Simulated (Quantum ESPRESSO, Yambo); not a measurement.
# A GW run on CF (chair-type functionalised monolayer) in Yambo, with inputs changed

Aim: change inputs of a GW run on CF (chair-type functionalised monolayer) and see what moves.

Main program and level: Yambo 5.3.0; PBE and many-body steps on it, plane waves.

This is a report of a sequence of runs, with most program output left out.

### Step 1. Set-up

The cell holds 4 atoms: 2 C and 2 F. Cell: a = 2.606 Å, b = 2.606 Å, c = 15.000 Å, α = 90.0°, β = 90.0°, γ = 120.0°. Vacuum lies along c.

Coordinates:

```cif
data_structure
_symmetry_space_group_name_H-M 'P 1'
_symmetry_Int_Tables_number 1
_cell_length_a 2.6063
_cell_length_b 2.6063
_cell_length_c 15.0000
_cell_angle_alpha 90.000
_cell_angle_beta 90.000
_cell_angle_gamma 120.000
_cell_volume 88.24
loop_
_atom_site_label
_atom_site_type_symbol
_atom_site_fract_x
_atom_site_fract_y
_atom_site_fract_z
_atom_site_occupancy
C1 C 0.33333 0.66667 0.51639 1
C2 C 0.66667 0.33333 0.48361 1
F3 F 0.33333 0.66667 0.60785 1
F4 F 0.66667 0.33333 0.39215 1
```

The structure was relaxed with PBE. The runs that relaxed it are not among those shown.

### Step 2. Base

This step: Yambo 5.3.0; G0W0 on PBE, plane waves, norm-conserving pseudopotentials.

Now the one-shot GW correction: screening in the RPA, then the self-energy of the levels asked for.

gw2.in

```
HF_and_locXC
gw0
dyson
ppa
em1d
rim_cut
rim_w
RandQpts= 3000000
RandGvec= 100 RL
CUTGeo= "slab z"
RandGvecW= 9 RL
EXXRLvcs= 74 Ry
VXCRLvcs= 296 Ry
Chimod= "HARTREE"
% BndsRnXp
 1 | 65 |
%
NGsBlkXp= 9.5 Ry
% LongDrXp
 1 | 1 | 0 |
%
% GbndRnge
 1 | 65 |
%
DysSolver= "n"
ExtendOut
PPAPntXp= 27.21138 eV
% QPkrange
 1 | 1 | 10 | 13 |
%
```

Run with:

```
$ OMP_NUM_THREADS=1 mpirun -n 4 yambo -F gw2.in -J gw2 -C gw2 > gw2.log
```

Elapsed: 2.9 min, on 4 MPI ranks of Arm Neoverse V1, shared host; peak memory 2.1 GiB; 12 min of CPU time.

This step gave:

```
G0W0 gap on the points computed              : 6.942 eV
starting gap on the mesh                     : 3.199 eV
k of the valence top                         : 0, 0, 0
k of the conduction bottom                   : 0, 0, 0
least direct G0W0 gap on the computed points : 6.942 eV
Z at the valence top                         : 0.8389
Z at the conduction bottom                   : 0.8594
```

The gap on the mesh goes from 3.20 eV to 6.94 eV, a correction of +3.74 eV.

### Step 3. Field direction

gw6.in, as its differences from gw2.in of step 2:

```diff
@@ -19,3 +19,3 @@
 % LongDrXp
- 1 | 1 | 0 |
+ 1 | 0 | 0 |
 %
```

Run with:

```
$ OMP_NUM_THREADS=1 mpirun -n 4 yambo -F gw6.in -J gw6 -C gw6 > gw6.log
```

It took 2.9 min on 4 MPI ranks; peak memory 2.1 GiB; 12 min of CPU time.

This step gave:

```
G0W0 gap on the points computed              : 6.942 eV
starting gap on the mesh                     : 3.199 eV
k of the valence top                         : 0, 0, 0
k of the conduction bottom                   : 0, 0, 0
least direct G0W0 gap on the computed points : 6.942 eV
Z at the valence top                         : 0.8389
Z at the conduction bottom                   : 0.8594
```

Against G0W0 in Yambo (9×9×1 mesh, 65 bands, screening to 129.3 eV, Godby-Needs plasmon pole), the gap moves by +0.000 eV.

### Step 4. Damping of G

gw7.in, as its differences from gw6.in of step 3:

```diff
@@ -19,3 +19,3 @@
 % LongDrXp
- 1 | 0 | 0 |
+ 1 | 1 | 0 |
 %
@@ -30 +30,2 @@
 %
+GDamping= 0.5 eV
```

Run with:

```
$ OMP_NUM_THREADS=1 mpirun -n 4 yambo -F gw7.in -J gw7,gw2_W -C gw7 > gw7.log
```

Wall time 33 s (4 MPI ranks); peak memory 2 GiB.

Numbers from this step:

```yaml
g0w0_gap_on_the_points_computed: 6.943 eV
starting_gap_on_the_mesh: 3.199 eV
k_of_the_valence_top: 0, 0, 0
k_of_the_conduction_bottom: 0, 0, 0
least_direct_g0w0_gap_on_the_computed_points: 6.943 eV
```

Against G0W0 in Yambo (9×9×1 mesh, 65 bands, screening to 129.3 eV, Godby-Needs plasmon pole), the gap moves by +0.002 eV.

### Step 5. One G vector of screening

gw8.in, as its differences from gw7.in of step 4:

```diff
@@ -17,3 +17,3 @@
 %
-NGsBlkXp= 9.5 Ry
+NGsBlkXp= 1 RL
 % LongDrXp
@@ -30,2 +30 @@
 %
-GDamping= 0.5 eV
```

Run with:

```
$ OMP_NUM_THREADS=1 mpirun -n 4 yambo -F gw8.in -J gw8 -C gw8 > gw8.log
```

The job ended after 81 s (4 MPI ranks; peak memory 2 GiB).

The run stopped with an error after 81 s.

The program's words: [ERROR] STOP signal received while in[09.01] RIM-W interpolation [ERROR] G_max 63 for RIM-W is higher than G_max 1 of vX

The fault put into this input: one G vector of screening.

### Step 6. One G vector of screening

gw9.in, as its differences from gw8.in of step 5:

```diff
@@ -10,3 +10,3 @@
 CUTGeo= "slab z"
-RandGvecW= 9 RL
+RandGvecW= 5 RL
 EXXRLvcs= 74 Ry
```

Run with:

```
$ OMP_NUM_THREADS=1 mpirun -n 4 yambo -F gw9.in -J gw9,gw8_W -C gw9 > gw9.log
```

Elapsed: 8.8 s, on 4 MPI ranks; peak memory 2 GiB.

The run stopped with an error after 8.8 s.

The program's words: [ERROR] STOP signal received while in[09.01] RIM-W interpolation [ERROR] G_max 37 for RIM-W is higher than G_max 1 of vX

The fault put into this input: one G vector of screening.

### Step 7. One G vector of screening

gw10.in, as its differences from gw9.in of step 6:

```diff
@@ -10,3 +10,3 @@
 CUTGeo= "slab z"
-RandGvecW= 5 RL
+RandGvecW= 3 RL
 EXXRLvcs= 74 Ry
```

Run with:

```
$ OMP_NUM_THREADS=1 mpirun -n 4 yambo -F gw10.in -J gw10,gw8_W -C gw10 > gw10.log
```

It took 8.8 s on 4 MPI ranks; peak memory 2 GiB.

The run stopped with an error after 8.8 s.

The program's words: [ERROR] STOP signal received while in[09.01] RIM-W interpolation [ERROR] G_max 25 for RIM-W is higher than G_max 1 of vX

The fault put into this input: one G vector of screening.

### Step 8. One G vector of screening

gw11.in, as its differences from gw10.in of step 7:

```diff
@@ -10,3 +10,3 @@
 CUTGeo= "slab z"
-RandGvecW= 3 RL
+RandGvecW= 1 RL
 EXXRLvcs= 74 Ry
```

Run with:

```
$ OMP_NUM_THREADS=1 mpirun -n 4 yambo -F gw11.in -J gw11,gw8_W -C gw11 > gw11.log
```

It took 8.8 s on 4 MPI ranks; peak memory 2 GiB.

The run stopped with an error after 8.8 s.

The program's words: [ERROR] STOP signal received while in[09.01] RIM-W interpolation [ERROR] G_max 16 for RIM-W is higher than G_max 1 of vX

The fault put into this input: one G vector of screening.

### Step 9. Side by side

Times are wall times on 4 MPI ranks of Arm Neoverse V1, shared host, good to a factor of about two.

| run | mesh | bands | screening cutoff (eV) | DFT gap (eV) | gap on the mesh (eV) | direct (eV) | time |
| --- | --- | --- | --- | --- | --- | --- | --- |
| base | 9×9×1 | 65 | 129.3 | 3.199 | 6.942 | 6.942 | 2.9 min |
| field direction | 9×9×1 | 65 | 129.3 | 3.199 | 6.942 | 6.942 | 2.9 min |
| damping of G | 9×9×1 | 65 | 129.3 | 3.199 | 6.943 | 6.943 | 33 s |

### Step 10. Summary of results

* base: 6.942 eV
* field direction: 6.942 eV
* damping of G: 6.943 eV
* known limits: not at the basis limit

What this shows: Field direction: no change against base (keys changed: LongDrXp). Damping of G: +0.002 eV against base (keys changed: GDamping). Bands and cutoff are finite, so the gap is not at the basis limit. The miss can reach some tenths of an eV and take either sign; the mesh is an error of its own. In the G0W0 runs levels were corrected at 1 k point alone, so a gap called «on the mesh» is the least over those, and an edge elsewhere would be missed.

[Paths, hosts, dates, memory and timing lines, banners, echoed tables and standing remarks are left out of the program output.]

[Logs are printed without paths, hosts, clocks, repeated set-up lines and the standing remarks that a program may print on its own settings, such as how far it seeks lower states.]

[Runs of the session that timed out or met a known fault of the program may be left out.]

[Hosts, paths, dates, database ids (printed as entryN), source tags and the programs' standing remarks are cut or masked in the printed files.]

[This study's Quantum ESPRESSO runs used version 7.5.]
